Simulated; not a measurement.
# What other settings do to the phonons of BeSi2 (built on the sites of a database entry of CaSi2), part 2 of 2

Wanted: the effect of changed and faulty phonon settings on BeSi2 (built on the sites of a database entry of CaSi2).

DFT PBEsol, scalar-relativistic, plane waves, PAW.

So far. Step 2 (Zone-centre response): Before it was imposed, the acoustic sum rule was missed by 1.4e-5 eV/Å². Small misses are needed for a sound result but don't prove that mesh and cutoff are converged. The lowest optical mode is real, 68.2 cm⁻¹.

The structure was built from a prototype and need not be the compound's stable phase.

## 4. Test: SCF threshold 1e-07 eV

The change under test: SCF threshold 1e-07 eV. Left out, the threshold of a response run is 1e-10 eV or tighter, since second derivatives need a tighter ground state than energies do; the typed value is looser. Against the base run the input also has a 2×2×2 q mesh.

input.yaml

```yaml
crystal:
  lattice:
    - [-1.3071564216, 1.3071564216, 10.8013124412]
    - [1.3071564216, -1.3071564216, 10.8013124412]
    - [1.3071564216, 1.3071564216, -10.8013124412]
  atoms:
    - { symbol: Be, position: [0.75, 0.25, 0.5] }
    - { symbol: Be, position: [0.0, 0.0, 0.0] }
    - { symbol: Si, position: [0.3242578467, 0.8242578467, 0.5] }
    - { symbol: Si, position: [0.5742578467, 0.5742578467, 0.0] }
    - { symbol: Si, position: [0.1757421533, 0.6757421533, 0.5] }
    - { symbol: Si, position: [0.4257421533, 0.4257421533, 0.0] }
kpoints:
  mp_grid: { grid: [16, 16, 16] }
hamiltonian:
  xc: pbesol
scf:
  occupations: { method: methfessel_paxton, width: 0.15 }
  convergence: { dr2_threshold: 1.0e-07 }
output:
  eigenvalues: true
phonons:
  method: dfpt
  qmesh: [2, 2, 2]
  temperatures: { t_max: 1000, t_step: 50 }
  qpath:
    path:
      - [[0.0, 0.0, 0.0], [0.0, 0.0, 0.5], [0.25, 0.25, 0.25], [0.0, 0.5, 0.0], [0.0, 0.0, 0.0], [0.5, 0.5, -0.5], [0.25366136, 0.74633864, -0.25366136]]
      - [[-0.25366136, 0.25366136, 0.25366136], [0.0, 0.0, 0.0]]
      - [[0.0, 0.0, 0.5], [-0.00732271, 0.00732271, 0.5]]
      - [[0.5, 0.5, -0.00732271], [0.5, 0.5, -0.5]]
    npoints: 10
```

Command:

```bash
$ dft run input.yaml --threads 8 --pin off --max-ram 14336MiB --backend cpu --events-out ev --progress --plain --runs-dir out
```

Numbers of over 12 decimals in the logs are rounded to 6 here.

What it wrote:

```text
Warning: phonons: the dynamical matrix that this run interpolates holds no multipole term above the dipole-dipole one, and a site of this crystal is no centre of inversion, so its interpolated transverse optical and acoustic branches and sound speeds can stay off near Gamma, and the density of states and the thermodynamics with them. What a run solves at a wave vector of phonons.qpoints, Gamma apart, where the deck admits one, is free of this, and under fd what a larger phonons.supercell samples
Engine: dft, aarch64-unknown-linux-gnu
Pseudopotentials: kind: paw
Pseudopotential: Be, paw, valence charge 2, recommended cutoff 420 eV (normal), Be.paw
Pseudopotential: Si, paw, valence charge 4, recommended cutoff 420 eV (normal), Si.paw
Functional definition: PBEsol
  exchange = pbesol_x
  correlation = pbesol_c
Crystal: 6 atoms, lattice volume = 73.823 Å³
Basis set: ecut = 420 eV, 1473 PW (Γ), exchange–correlation on 160×160×160 points (8 copies of the dense FFT grid, shifted against one another)
Bands: 16, of which v1, the nominal top of the filled ones, is band 10 counted from 1 (9 counted from 0)
Symmetry: 16 space group operations
k-points: 349 of 4096
Non-local potential: Be, projectors of the file, l = 0: 2, l = 1: 2, l = 2: 1
Non-local potential: Si, projectors of the file, l = 0: 2, l = 1: 2, l = 2: 2
PAW form: soft (Blöchl's): semilocal exchange-correlation on the pseudo side does not see the compensation charge
PAW frozen core: Be, regenerated for the run's functional, and the local potential with it (the file was generated under x = pbe(κ = 0.804, μ = 0.219515), c = pbe(β = 0.066725))
PAW frozen core: Si, regenerated for the run's functional, and the local potential with it (the file was generated under x = pbe(κ = 0.804, μ = 0.219515), c = pbe(β = 0.066725))
PAW one-centre angular grid: Be, 110 points (default); XC on 64 Gauss nodes
PAW one-centre angular grid: Si, 110 points (default); XC on 64 Gauss nodes
Initial density: superposition of atomic densities (neutral atoms: chi_scale 0, normalization atom), corrected by the library's trained network
Initial wavefunctions: pseudopotential atomic-orbital guess
Functional: x = pbesol(κ = 0.804, μ = 0.123457), c = pbesol(β = 0.046)
SCF iter   1: F=—  HF=-2664.803330 eV  |F-HF|=—  |Δ(HF+E_count)|=         —  Δρ=2.80e-3  dr2=9.82e-3  ethr=1.77e-3  ⟨swp⟩=6.0  Hψ=81405  notcnv=0  defer=301
automatic band count: the SCF goes on with 22 bands, as 16 were too few: the levels above may hold too much charge
preconditioner: auto → none  [metal: Δε(μ)=0.009 eV  Ē_g=10.773 eV  σ=0.150 eV  W_gap=0.05  n_scr=6 (ndim 8)  ℏωp=19.3 eV  f_vac=0.000  D(μ)=1.97/eV (n_scr^D=6)  sad-step TF]
SCF iter   2: F=—  HF=-2664.801895 eV  |F-HF|=—  |Δ(HF+E_count)|=   1.44e-3  S|Δr|=    0.00e0  Δρ=1.57e-3  dr2=2.32e-3  ethr=4.91e-5  ⟨swp⟩=1.1  Hψ=10526  notcnv=0  defer=300
SCF iter   3: F=—  HF=-2664.801539 eV  |F-HF|=—  |Δ(HF+E_count)|=   3.56e-4  S|Δr|=    0.00e0  Δρ=6.41e-4  dr2=1.53e-3  ethr=1.16e-5  ⟨swp⟩=2.4  Hψ=9404  notcnv=0  defer=300
SCF iter   4: F=—  HF=-2664.801241 eV  |F-HF|=—  |Δ(HF+E_count)|=   2.98e-4  S|Δr|=    0.00e0  Δρ=2.76e-4  dr2=1.63e-4  ethr=7.66e-6  ⟨swp⟩=1.5  Hψ=6857  notcnv=0  defer=300
SCF iter   5: F=—  HF=-2664.801212 eV  |F-HF|=—  |Δ(HF+E_count)|=   2.86e-5  S|Δr|=    0.00e0  Δρ=1.56e-4  dr2=5.34e-5  ethr=8.17e-7  ⟨swp⟩=1.0  Hψ=5978  notcnv=0  defer=300
SCF iter   6: F=—  HF=-2664.801199 eV  |F-HF|=—  |Δ(HF+E_count)|=   1.27e-5  S|Δr|=    0.00e0  Δρ=2.84e-5  dr2=2.07e-6  ethr=2.67e-7  ⟨swp⟩=2.1  Hψ=7964  notcnv=0  defer=300
SCF iter   7: F=—  HF=-2664.801199 eV  |F-HF|=—  |Δ(HF+E_count)|=   4.37e-7  S|Δr|=    0.00e0  Δρ=8.70e-6  dr2=1.80e-7  ethr=1.04e-8  ⟨swp⟩=2.0  Hψ=8038  notcnv=0  defer=300
SCF iter   8: F=-2664.801199 eV  HF=-2664.801199 eV  |F-HF|=5.86e-9  |Δ(HF+E_count)|=   4.32e-8  S|Δr|=    0.00e0  Δρ=1.84e-6  dr2=7.22e-9  ethr=5.00e-10  ⟨swp⟩=11.7  Hψ=45902  notcnv=0
SCF 1 converged in 8 iterations: F = -2664.801199 eV  dr2 = 7.22e-9
[...]
eigensolver tolerance schedule: the retry pair's looser diagonalisation over-reported the residual by 28949.09 of it (diagonalisation noise at an unbounded share of the residual, at the tolerance the schedule requests for it); recorded, not acted on — ethr = c·dr2/N_el stays at c = 1.0e-1
[...]
SCF 2 converged in 3 iterations: F = -2664.801199 eV  dr2 = 2.23e-10
phonons: the bands overlap, so this run is a metal and interpolates without the dipole-dipole term. If the crystal is really an insulator or semiconductor, its LO-TO splitting is missing
NSCF: frozen V_eff on 349 k-points
NSCF: frozen V_eff on 621 k-points
DFPT response loops at q = (0, 0, 0) (fractional): preconditioner auto → Kerker (q_TF=auto, 2.195 Å⁻¹) (partly filled bands, converged f_vac=0.000); β = 1.00, the filter's whole step (`scf.mixing.beta` (0.50) is not read by the response loops under this deck's `scf.mixing.preconditioner`; to damp them name `kerker` or `kerker_dos`, under which they read `scf.mixing.beta`, and type it under 1.00, their step now; both keys bind the ground state too); Broyden in place of MSR1
NSCF: frozen V_eff on 2196 k-points
DFPT response loops at q = (0, 0, -0.5) (fractional): mixed as the last ones told, above
```

It took 7.2 min on 8 threads of Arm Neoverse V1, shared host; peak memory 4.9 GiB.

The run was cut off at the time limit after its SCF cycle had converged; no result of it is taken.

The program's message: “Warning: rende”

## 5. Summary of results

```
highest optical mode at the zone centre (no LO-TO term), base : 398 cm⁻¹
lowest optical zone-centre mode, base                         : 68.2 cm⁻¹
```

**Reading.** With a smaller cell the run was stopped at its time limit after 431 s, which says nothing on the setting. With SCF threshold 1e-07 eV the run was stopped at its time limit after 430 s, which says nothing on the setting. With no gap, or one that is small against the smearing, the frequencies hang on the k mesh and the smearing, most of all near Kohn anomalies. The starting cell was built on a prototype and not taken from a measurement, so the phase need not exist. These are harmonic frequencies at zero temperature: anharmonic shifts, linewidths and thermal expansion are left out.

[Logs are printed without paths, hosts, clocks, repeated set-up lines and the standing remarks that a program may print on its own settings, such as how far it seeks lower states.]

[Hosts, paths, dates, database ids (printed as entryN), source tags and the programs' standing remarks are cut or masked in the printed files.]
